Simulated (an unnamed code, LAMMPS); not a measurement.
# Glassy CaAl2Si6O16 (125 atoms) in motion, part 3 of 3

Aim: follow glassy CaAl2Si6O16 (125 atoms) for a short time with forces from DFT, then look at structure and electrons in the last frame.

unnamed code; Kohn-Sham DFT, PBE, PAW (set soft_2), plane waves.

The cell: 10 Al, 5 Ca, 80 O and 30 Si. The quench rate of 10 K/ps is many orders above laboratory rates. The starting topology of bonds comes from the classical model. Sampling is at Γ alone, for a cell whose shortest periodic width is 12 Å.

So far, density (g/cm³): step 5 (local order late in the run) 2.67.

### Step 6. Single point at the last frame

The last frame is solved once more, with the analyses that the dynamics left out.

File input.yaml:

```yaml
crystal:
  lattice:
    - [11.72554, 0.0, 0.0]
    - [0.0, 11.72554, 0.0]
    - [0.0, 0.0, 11.72554]
  atoms:
    - { symbol: Al, position: [0.75654, 0.12675, 0.12699] }
    - { symbol: Al, position: [0.9917, 0.91373, 0.95033] }
    - { symbol: Al, position: [0.97789, 0.31385, 0.76946] }
    - { symbol: Al, position: [0.62278, 0.09659, 0.70833] }
    - { symbol: Al, position: [0.48399, 0.74919, 0.54555] }
    - { symbol: Al, position: [0.37972, 0.24031, 0.52241] }
    - { symbol: Al, position: [0.47579, 0.75063, 0.18525] }
    - { symbol: Al, position: [0.12144, 0.97432, 0.4206] }
    - { symbol: Al, position: [0.62105, 0.54463, 0.25514] }
    - { symbol: Al, position: [0.31244, 0.97779, 0.2181] }
    - { symbol: Ca, position: [0.01994, 0.03959, 0.72171] }
    - { symbol: Ca, position: [0.87571, 0.67188, 0.11093] }
    - { symbol: Ca, position: [0.68406, 0.75963, 0.34693] }
    - { symbol: Ca, position: [0.70362, 0.32557, 0.88948] }
    - { symbol: Ca, position: [0.9411, 0.96327, 0.19963] }
    - { symbol: O, position: [0.42628, 0.05668, 0.18297] }
    - { symbol: O, position: [0.7009, 0.79931, 0.9778] }
    - { symbol: O, position: [0.29257, 0.77784, 0.87968] }
    - { symbol: O, position: [0.38664, 0.34225, 0.0698] }
    - { symbol: O, position: [0.3517, 0.75511, 0.47985] }
    - { symbol: O, position: [0.12132, 0.9772, 0.90586] }
    - { symbol: O, position: [0.91485, 0.9039, 0.82229] }
    - { symbol: O, position: [0.89148, 0.2845, 0.40717] }
    - { symbol: O, position: [0.50765, 0.04517, 0.78768] }
    - { symbol: O, position: [0.37949, 0.57812, 0.8974] }
    - { symbol: O, position: [0.23664, 0.05257, 0.33615] }
    - { symbol: O, position: [0.96448, 0.18818, 0.84806] }
    - { symbol: O, position: [0.40198, 0.70855, 0.07375] }
    - { symbol: O, position: [0.21203, 0.14832, 0.72289] }
    - { symbol: O, position: [0.88241, 0.09744, 0.54294] }
    - { symbol: O, position: [0.52163, 0.6549, 0.2849] }
    - { symbol: O, position: [0.05657, 0.56522, 0.17224] }
    [... 87 atom lines left out ...]
    - { symbol: Si, position: [0.26074, 0.0436, 0.6365] }
    - { symbol: Si, position: [0.28745, 0.51327, 0.35952] }
    - { symbol: Si, position: [0.80717, 0.90358, 0.73639] }
    - { symbol: Si, position: [0.20328, 0.19044, 0.32859] }
    - { symbol: Si, position: [0.11164, 0.53679, 0.04347] }
    - { symbol: Si, position: [0.92916, 0.55326, 0.85051] }
kpoints:
  mp_grid: { grid: [1, 1, 1] }
hamiltonian:
  xc: pbe
scf:
  occupations: { method: fixed }
output:
  forces: true
  stress: true
  populations: true
  dos:
    method: { smearing: { sigma: 0.1 } }
    de: 0.1
    projected: { site_lists: { Al: [Al], Ca: [Ca], O: [O], Si: [Si] } }
  eigenvalues: true
  write_density: true
  write_potential: true
  volumetric_format: npy
  elf: true
```

On the command line:

```console
$ dft run input.yaml --threads 4 --pin off --max-ram 8192MiB --backend cpu --events-out ev --progress --plain --runs-dir out
```

Numbers of over 12 decimals in the logs are rounded to 6 here.

The program printed:

```text
[...]
Crystal: 125 atoms, lattice volume = 1612.124 Å³
Basis set: ecut = 420 eV, 31439 PW (Γ), exchange–correlation on 160×160×160 points (8 copies of the dense FFT grid, shifted against one another)
Bands: 465, of which v1, the nominal top of the filled ones, is band 340 counted from 1 (339 counted from 0)
Symmetry: 1 space group operations
[...]
k-points: 1
[...]
SCF iter   1: F=—  HF=-79072.323090 eV  |F-HF|=—  |Δ(HF+E_count)|=         —  Δρ=2.25e-3  dr2=1.53e-1  ethr=1.77e-3  ⟨swp⟩=6.0  Hψ=1821  notcnv=0  defer=123
[...]
SCF iter   9: F=-79072.307869 eV  HF=-79072.307869 eV  |F-HF|=3.13e-8  |Δ(HF+E_count)|=   3.22e-7  Δρ=2.04e-6  dr2=6.06e-8  ethr=1.47e-11  ⟨swp⟩=24.0  Hψ=4965  notcnv=0
SCF 1 converged in 9 iterations: F = -79072.307869 eV  dr2 = 6.06e-8
[...]
SCF converged after 9 iterations
Free energy (F): -79072.307869 eV
[...]
Internal energy: -79072.307869 eV  (E = F + TS)
E sigma→0 (E₀):  -79072.307869 eV
Fermi energy:    4.751412 eV
[...]
--- Forces (eV/Å), atoms counted from 1 ---
  atom   1  Al     0.42680600    -0.35760468     0.48389861
  atom   2  Al     0.28105354    -0.81922793     1.59324374
  atom   3  Al     0.32672911     1.24614250    -1.44693608
  atom   4  Al    -0.96887716    -0.33202439     0.78443762
  atom   5  Al     0.04258920     0.51395467     1.00380910
  atom   6  Al    -0.05906827     1.12567277    -0.09335713
  atom   7  Al    -0.00739183     0.61714985     1.68958523
  atom   8  Al     1.35976890    -1.51965371    -1.10879453
  atom   9  Al     1.22642734     1.19238804     1.56803591
  atom  10  Al    -1.11955403    -0.03206803     0.01323821
  atom  11  Ca     0.39769659     0.30318119    -0.34028728
  atom  12  Ca     0.58468830    -0.40183908    -0.44963461
  atom  13  Ca     0.09661185    -0.09618458     0.30016368
  atom  14  Ca    -0.87683077     0.69447454    -0.77007072
[...]
atom 124  Si    -1.78455836    -1.41212384     1.85809916
  atom 125  Si    -1.48729327     0.14468421     0.56977459
  max |Σ_I F_I| component: 1.37e-4 eV/Å
--- Stress (GPa, compression-positive) ---
        2.047943       0.167047      -1.756418
        0.167052       2.316564       0.141436
       -1.756417       0.141434       3.093189
  P = ⅓ Tr σ = 2.4859 GPa (24.859 kbar)
--- Band table (eV) ---
[...]
--- Löwdin populations: 125 sites ---
  site symbol       q [e]
     0     Al      1.6651
     1     Al      1.7354
     2     Al      1.6777
[...]
124     Si      2.2614
  spilling = 0.012773 (of n_electrons = 680.000000)
```

Wall time 40 s (4 threads of Arm Neoverse V1, shared host); peak memory 2.3 GiB; 2.6 min of CPU time.

Numbers from this run:

```
free energy                                      : -79072.3079 eV
free energy per atom                             : -632.5785 eV/atom
SCF cycles                                       : 9
pressure                                         : 2.486 GPa
r.m.s. force component                           : 0.8436 eV/Å
longest force                                    : 3.114 eV/Å
Fermi energy                                     : 4.751 eV
gap (highest filled to lowest empty level) : 3.057 eV
spilling of the projection                       : 0.01277
```

Neighbours are counted within 2.12 Å (O-Si), 2.38 Å (O-Al), 3.08 Å (O-Ca), the cutoffs taken from the dynamics.

Length of the force by element and coordination:

```csv
element,coordination,atoms,mean length of the force (eV/Å),spread,least,most
Al,all,10,1.56,0.523,0.738,2.32
Ca,all,5,0.852,0.365,0.330,1.36
Ca,5,2,1.24,0.116,1.13,1.36
Ca,6,1,0.840,0,0.840,0.840
Ca,7,2,0.467,0.138,0.330,0.605
O,all,80,1.15,0.646,0.210,2.97
O,2,50,1.14,0.648,0.279,2.61
O,3,30,1.17,0.641,0.210,2.97
Si,all,30,1.63,0.742,0.223,3.11
```

Löwdin charges by element and coordination (they lack the spilled electrons, 0.069 e an atom on average):

```csv
element,coordination,atoms,mean charge (e),spread,least,most
Al,all,10,1.34,0.0429,1.26,1.41
Ca,all,5,1.82,0.0055,1.81,1.83
Ca,5,2,1.82,0.0032,1.81,1.82
Ca,6,1,1.81,0,1.81,1.81
Ca,7,2,1.82,0.0067,1.81,1.83
O,all,80,-0.826,0.0661,-1.14,-0.742
O,2,50,-0.801,0.039,-0.964,-0.754
O,3,30,-0.867,0.0801,-1.14,-0.742
Si,all,30,1.74,0.0253,1.68,1.79
```

Density of states as counts of states in windows of 1 eV (from the Fermi level), total and the larger projections:

```csv
from (eV),to (eV),total,O p,Si p
-14,-11,0.0,0.0,0.0
-11,-10,12.5,8.2,0.5
-10,-9,15.4,10.5,1.0
-9,-8,21.7,15.4,2.1
-8,-7,36.3,27.5,5.5
-7,-6,43.6,34.0,5.8
-6,-5,50.1,40.6,4.7
-5,-4,72.8,64.2,3.5
-4,-3,86.0,79.3,2.4
-3,-2,85.2,80.4,1.4
-2,-1,45.7,43.5,0.5
-1,0,10.1,9.5,0.1
0,1,0.5,0.5,0.0
1,2,0.0,0.0,0.0
2,3,0.9,0.0,0.0
3,4,1.9,0.1,0.1
4,5,22.3,1.4,2.0
```

With fixed occupations the program's Fermi level is the highest filled level; weight inside the gap is the broadening of levels at its edges.

Between -26 and -14 eV lie 190 more states.

The levels nearest the highest filled one (over half full), pooled over k-points and spins:

```csv
level less the highest filled one (eV),occupation
-0.994,2
-0.834,2
-0.657,2
-0.531,2
-0.439,2
0,2
3.06,0
4.08,0
4.16,0
4.31,0
4.44,0
4.50,0
```

Electrostatic potential energy in the ab plane at fractional z = 0.183, with atoms of Al and Ca and O and Si within 0.2 Å of it. With pseudopotentials it is smooth inside the atoms' cores, unlike the true potential.

Ten even steps from '0' (-36 eV) to '9' (11 eV), each cell a mean:
```
478999986565589999999999988872000
588999987555689999999999999873001
889999998888899999634899999987656
999999999999988887101699999998888
999999999999875555535899999999999
999999999999865775689999999888899
999999999999875665789999999877789
999999999999987667899997578755688
988999999999999999999982027866789
621599999999999999987884359988889
400289999999999999876689999999999
754799999999999999766789999999999
888899999999988886115899999999999
888999999999863343004999999999999
789999999998610004558999999999986
699999999998720015899999999999985
999988889999864468999999999999998
999885115999998889999999999999888
899983004999999988986689888988888
999998668999999877740027667744799
999999999999998765641136555644899
999999999999842466687787556788889
889999998777500178899998778888777
688999986555543699999999988875213
```
Columns run along a (11.7 Å; values clipped at the 3rd and 97th percentile), rows up along b (11.7 Å). Atoms in or near the plane, at fractional coordinates: Al at (0.48, 0.75), Ca at (0.94, 0.96), O at (0.43, 0.06), O at (0.06, 0.57), O at (0.63, 0.17), O at (0.57, 0.44), O at (0.20, 0.23), Si at (0.45, 0.37).

Valence density in the ab plane at fractional z = 0.183, with atoms of Al and Ca and O and Si within 0.2 Å of it. It is the smooth field of the valence electrons, not physical close to the nuclei.

Values in e/Å³, 13 rows by 16 columns, each cell a mean:
```
0.5 0.0 0.1 0.4 0.2 0.1 0.2 0.2 0.1 0.2 0.1 0.3 0.6 0.3 2.7 4.3
0.1 0.0 0.0 0.0 0.1 0.2 0.2 0.1 0.8 3.5 0.9 0.1 0.1 0.1 0.3 0.5
0.0 0.0 0.0 0.0 0.0 0.2 0.2 0.1 0.7 2.2 0.6 0.1 0.0 0.0 0.0 0.1
0.0 0.0 0.0 0.0 0.0 0.1 0.2 0.1 0.1 0.1 0.1 0.3 0.2 0.2 0.3 0.1
0.4 0.5 0.1 0.0 0.0 0.0 0.1 0.1 0.2 0.1 0.4 3.2 2.3 0.5 0.5 0.1
3.3 3.7 0.3 0.0 0.0 0.0 0.0 0.0 0.1 0.1 0.3 1.0 0.7 0.1 0.1 0.2
0.7 0.7 0.1 0.0 0.0 0.1 0.2 0.2 1.1 2.1 0.3 0.1 0.0 0.0 0.0 0.1
0.5 0.1 0.0 0.0 0.0 0.2 0.3 0.3 2.1 3.6 0.4 0.0 0.0 0.0 0.1 0.5
0.8 0.1 0.1 0.2 0.1 0.1 0.2 0.2 0.3 0.2 0.0 0.0 0.0 0.0 0.1 0.9
0.1 0.1 1.3 3.9 0.7 0.1 0.1 0.3 0.1 0.2 0.3 0.1 0.0 0.1 0.1 0.2
0.1 0.1 0.8 2.3 0.4 0.0 0.1 0.2 0.3 2.3 4.3 0.6 0.2 1.1 1.2 0.2
0.0 0.0 0.1 0.1 0.1 0.2 1.8 1.7 0.4 1.0 1.7 0.4 0.2 0.7 0.7 0.1
0.2 0.0 0.1 0.4 0.2 0.4 3.3 2.8 0.3 0.1 0.1 0.2 0.3 0.2 0.8 1.3
```
Columns run along a (11.7 Å), rows up along b (11.7 Å). Atoms in or near the plane, at fractional coordinates: Al at (0.48, 0.75), Ca at (0.94, 0.96), O at (0.43, 0.06), O at (0.06, 0.57), O at (0.63, 0.17), O at (0.57, 0.44), O at (0.20, 0.23), Si at (0.45, 0.37).

Mean Löwdin charges: Al +1.34, Ca +1.82, O -0.83, Si +1.74 e (they miss 1.3 % of the electrons, so they add up to more than the cell's charge).

A closer look about Si117, which bears the longest force: 13 atoms, nearest first, numbered in the order of the input, with positions taken from that point.

```csv
atom,x,y,z,distance (Å),bonds,Löwdin charge (e),Fx,Fy,Fz (eV/Å)
Si117,0.00,0.00,0.00,0.00,4,1.75,1.15,2.15,1.93
O72,-0.95,-0.98,-0.74,1.55,3,-0.87,-1.40,-1.95,-1.74
O23,-0.69,0.52,1.36,1.62,2,-0.78,0.29,0.41,-1.26
O48,0.43,1.44,-0.67,1.64,2,-0.78,0.08,-0.26,0.26
O38,1.29,-0.89,0.58,1.67,2,-0.78,0.82,0.52,0.16
O70,0.73,0.15,-2.69,2.79,2,-0.78,-2.03,-0.49,-0.52
Si104,-0.94,-0.05,2.80,2.95,4,1.77,-0.82,0.07,1.74
Si100,1.01,2.85,-0.08,3.02,4,1.76,-0.89,0.32,0.20
Si123,2.96,-0.59,0.44,3.05,4,1.74,-0.82,-0.33,-1.08
O80,2.97,-0.08,-1.12,3.17,2,-0.77,0.17,0.80,-0.70
Al1,-2.28,-1.33,-1.92,3.26,4,1.33,0.43,-0.36,0.48
Ca15,-0.11,-3.25,-1.07,3.42,5,1.82,0.69,-0.88,-0.13
Si116,2.30,0.34,-2.57,3.47,4,1.75,1.53,0.98,-0.04
```

The column of bonds counts only the pairs O-Si within 2.12 Å, O-Al within 2.38 Å, O-Ca within 3.08 Å; other neighbours, such as metal atoms beside each other in a compound, aren't counted, and periodic images can show an atom twice.

### Step 7. Outcome

```
mean temperature, second half                    : 323.4 K
temperature swing, second half                   : 20.88 K
free energy per atom                             : -632.5785 eV/atom
pressure                                         : 2.486 GPa
r.m.s. force component                           : 0.8436 eV/Å
gap (highest filled to lowest empty level) : 3.057 eV
wall time of the 3 DFT runs                      : 46 min
```

What this shows: Over the second half of 182 fs the temperature averages 323 K, falling from about 341 to 305 K (means over the first and last quarter of that half). The count of bonds goes from 190 in the first frame to 190 in the last, by one set of cutoffs: 1 pairs passed out of them and 1 came within. The run spans 0.18 ps, too short for its means to be equilibrium values. With the cutoffs above, all Al atoms have 4, 40 % of Ca atoms have 5 and as many 7, 62 % of O atoms have 2 and all Si atoms have 4 bonded neighbours. 92 % of the oxygens bridge two formers (Si and Al) and 4 % are non-bridging; 4 % join three. Between filled and empty levels lie 3.06 eV (at Γ alone); a semilocal functional tends to put such gaps too low. In a disordered cell it changes from sample to sample, and tail or defect levels can set it.

Caveats: The network of bonds at the start is that of the classical potential that made the cell; in DFT 1 of its 190 bonded pairs passed out of the cutoffs and 1 came within them. The pressure of 2.5 GPa is that of one thermal frame at a volume set beforehand, without the kinetic term.

Calculation beside experiment:

```csv
quantity,measured,this cell,difference,method of the measurement
nearest Ca–O distance,2.32 Å,2.37 Å,+2.2 %,"high-energy XRD, PDF Gaussian fit"
number of O about Ca,5.3,6,+13.2 %,"high-energy XRD, PDF Gaussian fit"
```

The cell differs from the measured distances by up to 2.2 % and neighbour counts by up to 13.2 %. Distances of this cell are positions of the first main peak of g(r), or bond means where the peak is narrow; means over all bonds within a cutoff lie farther out for broad shells. The network comes from the model that made the cell; in DFT 1 of its 190 bonded pairs passed out of the cutoffs and 1 came within them. Our coordination numbers hang on a cutoff, and experiments count neighbours in their own ways.

[Logs are printed without paths, hosts, clocks, repeated set-up lines and the standing remarks that a program may print on its own settings, such as how far it seeks lower states.]

[Hosts, paths, dates, database ids (printed as entryN), source tags and the programs' standing remarks are cut or masked in the printed files.]
